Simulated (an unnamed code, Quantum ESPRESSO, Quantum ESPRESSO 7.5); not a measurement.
**Work function of Na(100), 5 layers, one monolayer of Ti on hollow sites**

How much energy does it take to lift an electron out of Na(100), 5 layers, one monolayer of Ti on hollow sites, and how far do the settings matter?

Calculated with Quantum ESPRESSO 7.5; plane-wave DFT, PBE, GBRV ultrasoft pseudopotentials (geometry and cross-check by the unnamed code with PAW datasets; geometry under PBE).

### 1. The structure

The cell holds 6 atoms: 5 Na and 1 Ti. Cell: a = 4.230 Å, b = 4.230 Å, c = 27.460 Å, α = 90.0°, β = 90.0°, γ = 90.0°. It derives from Na. Vacuum lies along c.

### 2. Geometry from the unnamed code

The geometry comes first, from a plane-wave PAW code, so that the later runs on this slab share one structure.

File input.yaml:

```yaml
crystal:
  lattice:
    - [4.23, 0.0, 0.0]
    - [0.0, 4.23, 0.0]
    - [0.0, 0.0, 27.46]
  atoms:
    - { symbol: Na, position: [0.0, 0.0, 0.3022578296] }
    - { symbol: Na, position: [0.5, 0.5, 0.3792789512] }
    - { symbol: Na, position: [0.0, 0.0, 0.4563000728] }
    - { symbol: Na, position: [0.5, 0.5, 0.5333211945] }
    - { symbol: Na, position: [0.0, 0.0, 0.6103423161] }
    - { symbol: Ti, position: [0.5, 0.5, 0.6575597846] }
kpoints:
  mp_grid: { grid: [6, 6, 1] }
hamiltonian:
  xc: pbe
scf:
  occupations: { method: fermi_dirac, width: 0.1 }
  convergence: { dr2_threshold: 1.0e-08 }
efield:
  axis: 3
  dipole_correction: true
  ramp_position: 0.97
  ramp_width: 0.04
relax:
  f_tol: 0.01
  constraints: [{ sites: [0, 1, 2] }]
output:
  write_potential: true
  write_density: true
  volumetric_format: npy
```

Command:

```bash
dft run input.yaml --threads 4 --pin off --max-ram 8192MiB --backend cpu --events-out ev --progress --plain --runs-dir out
```

Numbers of over 12 decimals in the logs are rounded to 6 here.

Output:

```text
Engine: dft, x86_64-unknown-linux-gnu
Pseudopotentials: kind: paw
Pseudopotential: Na, paw, valence charge 9, recommended cutoff 420 eV (normal), Na.paw
Pseudopotential: Ti, paw, valence charge 12, recommended cutoff 420 eV (normal), Ti.paw
Functional definition: PBE
  parameter kappa = 0.804
  parameter beta = 0.066725
  exchange = pbe_x(kappa = kappa, mu = beta*pi^2/3)
  correlation = pbe_c(beta = beta)
Crystal: 6 atoms, lattice volume = 491.339 Å³
Basis set: ecut = 420 eV, 9471 PW (Γ), exchange–correlation on 60×60×384 points (8 copies of the dense FFT grid, shifted against one another)
Bands: 35, of which v1, the nominal top of the filled ones, is band 29 counted from 1 (28 counted from 0)
Symmetry: 8 space group operations
Space group: P4mm (ITA 99), of the structure as read, at distance tolerance 7.9e-5 Å
k-points: 10 of 36
Non-local potential: Na, projectors of the file, l = 0: 3, l = 1: 2, l = 2: 1
Non-local potential: Ti, projectors of the file, l = 0: 3, l = 1: 2, l = 2: 3, l = 3: 1
PAW form: soft (Blöchl's): semilocal exchange-correlation on the pseudo side does not see the compensation charge
PAW one-centre angular grid: Na, 110 points (default); XC on 64 Gauss nodes
PAW one-centre angular grid: Ti, 590 points (default); XC on 64 Gauss nodes
Initial density: superposition of atomic densities (neutral atoms: chi_scale 0, normalization atom), corrected by the library's trained network
Initial wavefunctions: pseudopotential atomic-orbital guess
Functional: x = pbe(κ = 0.804, μ = 0.219515), c = pbe(β = 0.066725)
SCF iter   1: F=—  HF=-9927.635870 eV  |F-HF|=—  |Δ(HF+E_count)|=         —  Δρ=7.95e-3  dr2=4.15e0  ethr=1.77e-3  p=-0.001 e·Å  D=-2.22e-4 V/Å  ΔV_dip=0.01 eV  dr2_dipole=2.51e0  V_vac-E_F(+/−)=3.07/3.06 eV  ⟨swp⟩=8.1  Hψ=1636  notcnv=0
efield: sawtooth ramp at fractional position 0.9700 (set: `efield.ramp_position`, or a place that a band, a saddle search or an elastic batch's reference lends), width 0.0400; the density the first Hamiltonian is built on has a dipole p = -0.001 e·Å; the dipole correction subtracts the counter field D = -2.22e-4 V/Å, which shifts the + side's vacuum level by +0.01 eV against the − side's; the planar-averaged density in the ramp window peaks in size at 1.2e-5 e/Å³
preconditioner: auto → LDOS  [metal: Δε(μ)=0.008 eV  Ē_g=1.673 eV  σ=0.100 eV  W_gap=0.02  n_scr=60 (ndim 8)  ℏωp=5.0 eV  f_vac=0.507  D(μ)=11.88/eV (n_scr^D=70)  β→1.0]
SCF iter   2: F=—  HF=-9927.544594 eV  |F-HF|=—  |Δ(HF+E_count)|=   9.13e-2  Δρ=8.65e-4  dr2=3.81e-2  ethr=1.77e-3  p=-0.075 e·Å  D=-2.78e-2 V/Å  ΔV_dip=0.76 eV  dr2_dipole=9.91e-3  V_vac-E_F(+/−)=3.28/2.51 eV  ⟨swp⟩=1.7  Hψ=441  notcnv=0
SCF iter   3: F=—  HF=-9927.543417 eV  |F-HF|=—  |Δ(HF+E_count)|=   1.18e-3  Δρ=5.91e-4  dr2=6.17e-3  ethr=6.69e-5  p=-0.068 e·Å  D=-2.49e-2 V/Å  ΔV_dip=0.68 eV  dr2_dipole=3.58e-3  V_vac-E_F(+/−)=3.33/2.64 eV  ⟨swp⟩=2.0  Hψ=420  notcnv=0
SCF iter   4: F=—  HF=-9927.543438 eV  |F-HF|=—  |Δ(HF+E_count)|=   2.07e-5  Δρ=5.14e-4  dr2=7.85e-4  ethr=1.08e-5  p=-0.071 e·Å  D=-2.60e-2 V/Å  ΔV_dip=0.71 eV  dr2_dipole=4.07e-5  V_vac-E_F(+/−)=3.34/2.63 eV  ⟨swp⟩=1.7  Hψ=359  notcnv=0
SCF iter   5: F=—  HF=-9927.543328 eV  |F-HF|=—  |Δ(HF+E_count)|=   1.10e-4  Δρ=1.14e-4  dr2=1.57e-4  ethr=1.38e-6  p=-0.072 e·Å  D=-2.64e-2 V/Å  ΔV_dip=0.72 eV  dr2_dipole=8.44e-6  V_vac-E_F(+/−)=3.35/2.63 eV  ⟨swp⟩=1.5  Hψ=357  notcnv=0
SCF iter   6: F=—  HF=-9927.543343 eV  |F-HF|=—  |Δ(HF+E_count)|=   1.49e-5  Δρ=5.04e-5  dr2=2.41e-5  ethr=2.75e-7  p=-0.072 e·Å  D=-2.67e-2 V/Å  ΔV_dip=0.73 eV  dr2_dipole=3.67e-7  V_vac-E_F(+/−)=3.36/2.63 eV  ⟨swp⟩=1.9  Hψ=414  notcnv=0
SCF iter   7: F=—  HF=-9927.543233 eV  |F-HF|=—  |Δ(HF+E_count)|=   1.10e-4  Δρ=1.43e-5  dr2=3.38e-6  ethr=4.22e-8  p=-0.073 e·Å  D=-2.69e-2 V/Å  ΔV_dip=0.74 eV  dr2_dipole=1.75e-6  V_vac-E_F(+/−)=3.37/2.63 eV  ⟨swp⟩=2.0  Hψ=452  notcnv=0
SCF iter   8: F=—  HF=-9927.543266 eV  |F-HF|=—  |Δ(HF+E_count)|=   3.25e-5  Δρ=5.17e-6  dr2=5.45e-7  ethr=5.92e-9  p=-0.073 e·Å  D=-2.69e-2 V/Å  ΔV_dip=0.74 eV  dr2_dipole=1.43e-7  V_vac-E_F(+/−)=3.37/2.63 eV  ⟨swp⟩=2.0  Hψ=418  notcnv=0
SCF iter   9: F=—  HF=-9927.543266 eV  |F-HF|=—  |Δ(HF+E_count)|=   9.93e-8  Δρ=1.04e-6  dr2=1.09e-8  ethr=9.56e-10  p=-0.073 e·Å  D=-2.70e-2 V/Å  ΔV_dip=0.74 eV  dr2_dipole=1.31e-10  V_vac-E_F(+/−)=3.37/2.63 eV  ⟨swp⟩=1.4  Hψ=354  notcnv=0
SCF iter  10: F=-9927.543266 eV  HF=-9927.543266 eV  |F-HF|=2.11e-10  |Δ(HF+E_count)|=   1.70e-8  Δρ=3.71e-7  dr2=2.73e-9  ethr=1.75e-11  p=-0.073 e·Å  D=-2.70e-2 V/Å  ΔV_dip=0.74 eV  dr2_dipole=1.08e-9  V_vac-E_F(+/−)=3.37/2.63 eV  ⟨swp⟩=8.1  Hψ=2018  notcnv=0
SCF 1 converged in 10 iterations: F = -9927.543266 eV  dr2 = 2.73e-9
  greatest PAW one-centre occupation: 0.999 electrons in one spin orbital (limit 2), on the Na atom at site 0 (counted from 0), in its partial waves of l = 0
relax step   1: F+E_penalty+E_count = -9927.54326573 eV  Δ(F+E_penalty+E_count) = +0.000e0 eV  max|allowed force component| = 1.480e-1 eV/Å  Δτ_max = 0.0000 Å  (10 SCF iters, accepted)
Initial density: handed on by an earlier stage of this run
Initial wavefunctions: those handed on with the density
iter 1 solved again at ethr=4.07e-6 eV; its pass at ethr=3.10e-3 eV (dr2=2.32e-3 eV) is discarded
SCF iter   1: F=—  HF=-9927.550143 eV  |F-HF|=—  |Δ(HF+E_count)|=         —  Δρ=5.23e-4  dr2=2.16e-3  ethr=4.07e-6  p=-0.073 e·Å  D=-2.70e-2 V/Å  ΔV_dip=0.74 eV  dr2_dipole=5.48e-4  V_vac-E_F(+/−)=3.37/2.63 eV  ⟨swp⟩=2.0  Hψ=1034  notcnv=0
efield: sawtooth ramp at fractional position 0.9700 (set: `efield.ramp_position`, or a place that a band, a saddle search or an elastic batch's reference lends), width 0.0400; the density the first Hamiltonian is built on has a dipole p = -0.073 e·Å; the dipole correction subtracts the counter field D = -2.70e-2 V/Å, which shifts the + side's vacuum level by +0.74 eV against the − side's; the planar-averaged density in the ramp window peaks in size at 1.1e-5 e/Å³
preconditioner: auto → LDOS  [metal: Δε(μ)=0.002 eV  Ē_g=1.706 eV  σ=0.100 eV  W_gap=0.00  n_scr=60 (ndim 8)  ℏωp=5.0 eV  f_vac=0.506  D(μ)=11.45/eV (n_scr^D=68)  β→1.0]
SCF iter   2: F=—  HF=-9927.550427 eV  |F-HF|=—  |Δ(HF+E_count)|=   2.84e-4  Δρ=7.81e-4  dr2=2.14e-3  ethr=3.79e-6  p=-0.073 e·Å  D=-2.70e-2 V/Å  ΔV_dip=0.74 eV  dr2_dipole=8.35e-5  V_vac-E_F(+/−)=3.38/2.64 eV  ⟨swp⟩=2.0  Hψ=649  notcnv=0
SCF iter   3: F=—  HF=-9927.550037 eV  |F-HF|=—  |Δ(HF+E_count)|=   3.90e-4  Δρ=2.27e-4  dr2=2.04e-4  ethr=3.76e-6  p=-0.073 e·Å  D=-2.69e-2 V/Å  ΔV_dip=0.74 eV  dr2_dipole=4.32e-6  V_vac-E_F(+/−)=3.37/2.63 eV  ⟨swp⟩=1.1  Hψ=351  notcnv=0
SCF iter   4: F=—  HF=-9927.550009 eV  |F-HF|=—  |Δ(HF+E_count)|=   2.76e-5  Δρ=2.26e-5  dr2=3.35e-6  ethr=3.58e-7  p=-0.073 e·Å  D=-2.69e-2 V/Å  ΔV_dip=0.74 eV  dr2_dipole=4.59e-10  V_vac-E_F(+/−)=3.37/2.63 eV  ⟨swp⟩=2.0  Hψ=385  notcnv=0
SCF iter   5: F=—  HF=-9927.549917 eV  |F-HF|=—  |Δ(HF+E_count)|=   9.24e-5  Δρ=1.57e-5  dr2=2.52e-6  ethr=5.87e-9  p=-0.073 e·Å  D=-2.68e-2 V/Å  ΔV_dip=0.74 eV  dr2_dipole=9.83e-8  V_vac-E_F(+/−)=3.37/2.63 eV  ⟨swp⟩=2.0  Hψ=594  notcnv=0
SCF iter   6: F=—  HF=-9927.549917 eV  |F-HF|=—  |Δ(HF+E_count)|=   2.24e-7  Δρ=4.22e-6  dr2=1.51e-7  ethr=4.43e-9  p=-0.073 e·Å  D=-2.68e-2 V/Å  ΔV_dip=0.74 eV  dr2_dipole=4.75e-9  V_vac-E_F(+/−)=3.37/2.63 eV  ⟨swp⟩=2.0  Hψ=389  notcnv=0
SCF iter   7: F=—  HF=-9927.549917 eV  |F-HF|=—  |Δ(HF+E_count)|=   4.14e-8  Δρ=1.11e-6  dr2=1.09e-8  ethr=2.66e-10  p=-0.073 e·Å  D=-2.68e-2 V/Å  ΔV_dip=0.74 eV  dr2_dipole=3.87e-9  V_vac-E_F(+/−)=3.37/2.63 eV  ⟨swp⟩=2.0  Hψ=418  notcnv=0
SCF iter   8: F=-9927.549917 eV  HF=-9927.549917 eV  |F-HF|=4.93e-10  |Δ(HF+E_count)|=   1.22e-8  Δρ=5.38e-7  dr2=2.37e-9  ethr=1.75e-11  p=-0.073 e·Å  D=-2.68e-2 V/Å  ΔV_dip=0.74 eV  dr2_dipole=2.45e-10  V_vac-E_F(+/−)=3.37/2.63 eV  ⟨swp⟩=7.7  Hψ=1901  notcnv=0
SCF 2 converged in 8 iterations: F = -9927.549917 eV  dr2 = 2.37e-9
relax step   2: F+E_penalty+E_count = -9927.54991720 eV  Δ(F+E_penalty+E_count) = -6.651e-3 eV  max|allowed force component| = 1.018e-1 eV/Å  Δτ_max = 0.0340 Å  (8 SCF iters, accepted)
SCF iter   1: F=—  HF=-9927.556567 eV  |F-HF|=—  |Δ(HF+E_count)|=         —  Δρ=1.01e-3  dr2=1.77e-2  ethr=2.10e-4  p=-0.073 e·Å  D=-2.68e-2 V/Å  ΔV_dip=0.74 eV  dr2_dipole=7.96e-3  V_vac-E_F(+/−)=3.36/2.62 eV  ⟨swp⟩=3.2  Hψ=690  notcnv=0
efield: sawtooth ramp at fractional position 0.9700 (set: `efield.ramp_position`, or a place that a band, a saddle search or an elastic batch's reference lends), width 0.0400; the density the first Hamiltonian is built on has a dipole p = -0.073 e·Å; the dipole correction subtracts the counter field D = -2.68e-2 V/Å, which shifts the + side's vacuum level by +0.74 eV against the − side's; the planar-averaged density in the ramp window peaks in size at 6.7e-6 e/Å³
preconditioner: auto → LDOS  [metal: Δε(μ)=0.037 eV  Ē_g=1.709 eV  σ=0.100 eV  W_gap=0.09  n_scr=60 (ndim 8)  ℏωp=5.0 eV  f_vac=0.505  D(μ)=11.48/eV (n_scr^D=68)  β→1.0]
SCF iter   2: F=—  HF=-9927.558195 eV  |F-HF|=—  |Δ(HF+E_count)|=   1.63e-3  Δρ=1.85e-3  dr2=1.13e-2  ethr=3.11e-5  p=-0.071 e·Å  D=-2.60e-2 V/Å  ΔV_dip=0.71 eV  dr2_dipole=7.68e-4  V_vac-E_F(+/−)=3.36/2.65 eV  ⟨swp⟩=1.0  Hψ=430  notcnv=0
SCF iter   3: F=—  HF=-9927.556319 eV  |F-HF|=—  |Δ(HF+E_count)|=   1.88e-3  Δρ=7.30e-4  dr2=2.12e-3  ethr=1.98e-5  p=-0.071 e·Å  D=-2.61e-2 V/Å  ΔV_dip=0.72 eV  dr2_dipole=1.09e-4  V_vac-E_F(+/−)=3.36/2.64 eV  ⟨swp⟩=1.0  Hψ=350  notcnv=0
SCF iter   4: F=—  HF=-9927.556012 eV  |F-HF|=—  |Δ(HF+E_count)|=   3.07e-4  Δρ=6.49e-5  dr2=6.57e-5  ethr=3.72e-6  p=-0.072 e·Å  D=-2.64e-2 V/Å  ΔV_dip=0.72 eV  dr2_dipole=1.71e-6  V_vac-E_F(+/−)=3.36/2.63 eV  ⟨swp⟩=1.7  Hψ=357  notcnv=0
SCF iter   5: F=—  HF=-9927.555901 eV  |F-HF|=—  |Δ(HF+E_count)|=   1.11e-4  Δρ=5.58e-5  dr2=4.69e-5  ethr=1.15e-7  p=-0.072 e·Å  D=-2.64e-2 V/Å  ΔV_dip=0.73 eV  dr2_dipole=8.30e-6  V_vac-E_F(+/−)=3.36/2.63 eV  ⟨swp⟩=2.0  Hψ=396  notcnv=0
SCF iter   6: F=—  HF=-9927.555901 eV  |F-HF|=—  |Δ(HF+E_count)|=   1.08e-7  Δρ=9.90e-6  dr2=9.74e-7  ethr=8.22e-8  p=-0.072 e·Å  D=-2.65e-2 V/Å  ΔV_dip=0.73 eV  dr2_dipole=7.15e-8  V_vac-E_F(+/−)=3.36/2.63 eV  ⟨swp⟩=2.0  Hψ=379  notcnv=0
SCF iter   7: F=—  HF=-9927.555928 eV  |F-HF|=—  |Δ(HF+E_count)|=   2.70e-5  Δρ=3.96e-6  dr2=8.26e-8  ethr=1.71e-9  p=-0.072 e·Å  D=-2.65e-2 V/Å  ΔV_dip=0.73 eV  dr2_dipole=2.25e-9  V_vac-E_F(+/−)=3.36/2.63 eV  ⟨swp⟩=2.0  Hψ=605  notcnv=0
SCF iter   8: F=—  HF=-9927.555928 eV  |F-HF|=—  |Δ(HF+E_count)|=   8.21e-9  Δρ=2.26e-6  dr2=5.01e-8  ethr=1.45e-10  p=-0.072 e·Å  D=-2.65e-2 V/Å  ΔV_dip=0.73 eV  dr2_dipole=3.05e-10  V_vac-E_F(+/−)=3.36/2.64 eV  ⟨swp⟩=2.0  Hψ=596  notcnv=0
SCF iter   9: F=-9927.555928 eV  HF=-9927.555928 eV  |F-HF|=3.20e-10  |Δ(HF+E_count)|=  8.89e-10  Δρ=5.01e-7  dr2=3.10e-9  ethr=1.75e-11  p=-0.072 e·Å  D=-2.65e-2 V/Å  ΔV_dip=0.73 eV  dr2_dipole=1.60e-12  V_vac-E_F(+/−)=3.36/2.64 eV  ⟨swp⟩=6.6  Hψ=1981  notcnv=0
SCF 3 converged in 9 iterations: F = -9927.555928 eV  dr2 = 3.10e-9
relax step   3: F+E_penalty+E_count = -9927.55592765 eV  Δ(F+E_penalty+E_count) = -6.010e-3 eV  max|allowed force component| = 4.975e-3 eV/Å  Δτ_max = 0.0841 Å  (9 SCF iters, accepted)
NSCF: frozen V_eff on 10 k-points
the band table was solved once a step of the walk had ended and its energy, with any forces and stress, was formed, with the checks that follow a solve (1472 applications of the Hamiltonian). They found nothing against the state; the energy, forces and stress were not computed again (output.eigenvalues in the input reference)
WARN: The output density's exchange-correlation potential varies sharply where the density is thin. Do not read a vacuum level from v_tot or v_xc, or from such a field of the output density. On a cell that repeats whose density bears no net charge and no dipole along the vacuum's axis use v_es (v_loc + v_h of the components); under efield.dipole_correction with no amplitude use v_es + v_field, which holds any externa [...]
SCF converged after 9 iterations
Free energy (F): -9927.555928 eV
Harris-Foulkes:  -9927.555928 eV  (|F-HF|=3.20e-10)
Internal energy: -9927.194302 eV  (E = F + TS)
E sigma→0 (E₀):  -9927.375115 eV
Entropy (-TS):   -0.361626 eV (-60.271 meV/atom)
Fermi energy:    -0.585814 eV
Dipole field:    D = -0.026494 V/Å  (p = -0.071940 e·Å, saw-weighted, corrected)
Work function:   Φ+ = 3.3626 eV   Φ− = 2.6350 eV
Levels:          The Fermi level and band energies are counted from a zero that moves with the ramp; work functions are not
--- Per-component energies (eV) ---
  E_band       = -1634.944501
  E_kinetic    = 866.427905
  E_local      = -32167.612009  (includes V_loc(G=0)·N_el)
  E_nonlocal   = 588.551277
  E_hartree    = 14905.211845
  E_xc         = -283.704387
  E_vxc        = -360.843369  (∫ρ·V_xc dr)
  E_paw        = -2364.714952  (= ΣΔE_a)
  E_vpaw       = -372.254123  (= ΣTr[D̂ρ^β])
  E_aug_tail   = -0.000044  (compensation charges beyond the density's cutoff)
  E_efield     = 0.000953  (sawtooth field / dipole correction)
  E_vefield    = 0.360716  (∫n·V_field dr)
  E_ewald      = 8528.645110
  E_smearing   = -0.361626  (= −TS)
  E_closure    = 0.000000  (closes the sum)
  Σ components = -9927.555928   (vs F -9927.555928, Δ=0.00e0)
--- Forces (eV/Å), atoms counted from 1 ---
  atom   1  Na     0.00000000     0.00000000     0.01371397
  atom   2  Na     0.00000000     0.00000000     0.01932131
  atom   3  Na    -0.00000000     0.00000000    -0.03255433
  atom   4  Na     0.00000000     0.00000000    -0.00482749
  atom   5  Na    -0.00000000     0.00000000     0.00497454
  atom   6  Ti    -0.00000000     0.00000000    -0.00065696
  max |Σ_I F_I| component: 2.89e-5 eV/Å
--- Band table (eV; the first three rows and the last of 10) ---
  k-point 0: bands = [... 25 lower, -3.3467, -2.4203, -1.3011, -0.7606, -0.4503, -0.1337, -0.1337, -0.0188, ... 2 higher]
  k-point 1: bands = [... 25 lower, -3.1065, -2.1853, -1.1120, -0.7200, -0.4393, -0.2538, -0.1249, 0.0149, ... 2 higher]
  k-point 2: bands = [... 25 lower, -2.4038, -1.5175, -0.8570, -0.6197, -0.5173, -0.1257, -0.1049, 0.0236, ... 2 higher]
  k-point 9: bands = [... 25 lower, -0.6564, -0.6564, -0.5994, 0.2894, 0.3628, 0.3628, 0.6639, 0.6639, ... 2 higher]
--- Relaxed structure (3 steps of the walk, 3 accepted, 0 SCFs on fresh bases) ---
  F+E_penalty+E_count = -9927.55592765 eV   max|allowed force component| = 4.975e-3 eV/Å
  atoms:
    - { symbol: Na, position: [0.0, 0.0, 0.3022578296] }
    - { symbol: Na, position: [0.5, 0.5, 0.3792789512] }
    - { symbol: Na, position: [0.0, 0.0, 0.4563000728] }
    - { symbol: Na, position: [0.5, 0.5, 0.535722] }
    - { symbol: Na, position: [0, 0.0, 0.606040] }
    - { symbol: Ti, position: [0.5, 0.5, 0.658900] }
```

The job ended after 22 s (4 threads of Intel Xeon Platinum 8259CL at 2.50GHz (Skylake/Cascade Lake), shared host; peak memory 0.86 GiB).

Relaxation path:

```csv
step,energy less that of the first step (eV),largest force component (eV/Å)
1,0.0000,0.1480
2,-0.0067,0.1018
3,-0.0127,0.0050
```

The atoms that moved most (Å):

```csv
atom,dx,dy,dz,length
Na5,0.000,0.000,-0.118,0.118
Na4,0.000,0.000,0.066,0.066
Ti6,0.000,0.000,0.037,0.037
```

The relaxed structure:

```xyz
6
Lattice="4.2300 0.0000 0.0000 0.0000 4.2300 0.0000 0.0000 0.0000 27.4600" Properties=species:S:1:pos:R:3
Na    0.0000    0.0000    8.3000
Na    2.1150    2.1150   10.4150
Na    0.0000    0.0000   12.5300
Na    2.1150    2.1150   14.7109
Na    0.0000    0.0000   16.6418
Ti    2.1150    2.1150   18.0934
```

The relaxation lowers the energy by 2 meV an atom. Held were the atoms numbered 1, 2 and 3; the forces quoted are those on the free ones.

This step gave:

* free energy: -9927.5559 eV
* energy at zero smearing: -9927.3751 eV
* smearing term TS: 0.3616 eV
* Fermi energy: -0.5858 eV
* symmetry operations: 8
* work function of the upper face: 3.363 eV
* work function of the lower face: 2.635 eV
* dipole along the normal: -0.07194 e·Å

(Part 1 of 7 ends here.)

[Logs are printed without paths, hosts, clocks, repeated set-up lines and the standing remarks that a program may print on its own settings, such as how far it seeks lower states.]

[Hosts, paths, dates, database ids (printed as entryN), source tags and the programs' standing remarks are cut or masked in the printed files.]

[Maps of the electrostatic potential energy from the unnamed code leave out the sawtooth potential of an applied field or a dipole correction, so their vacuum need not be flat; planar profiles and work functions include it.]
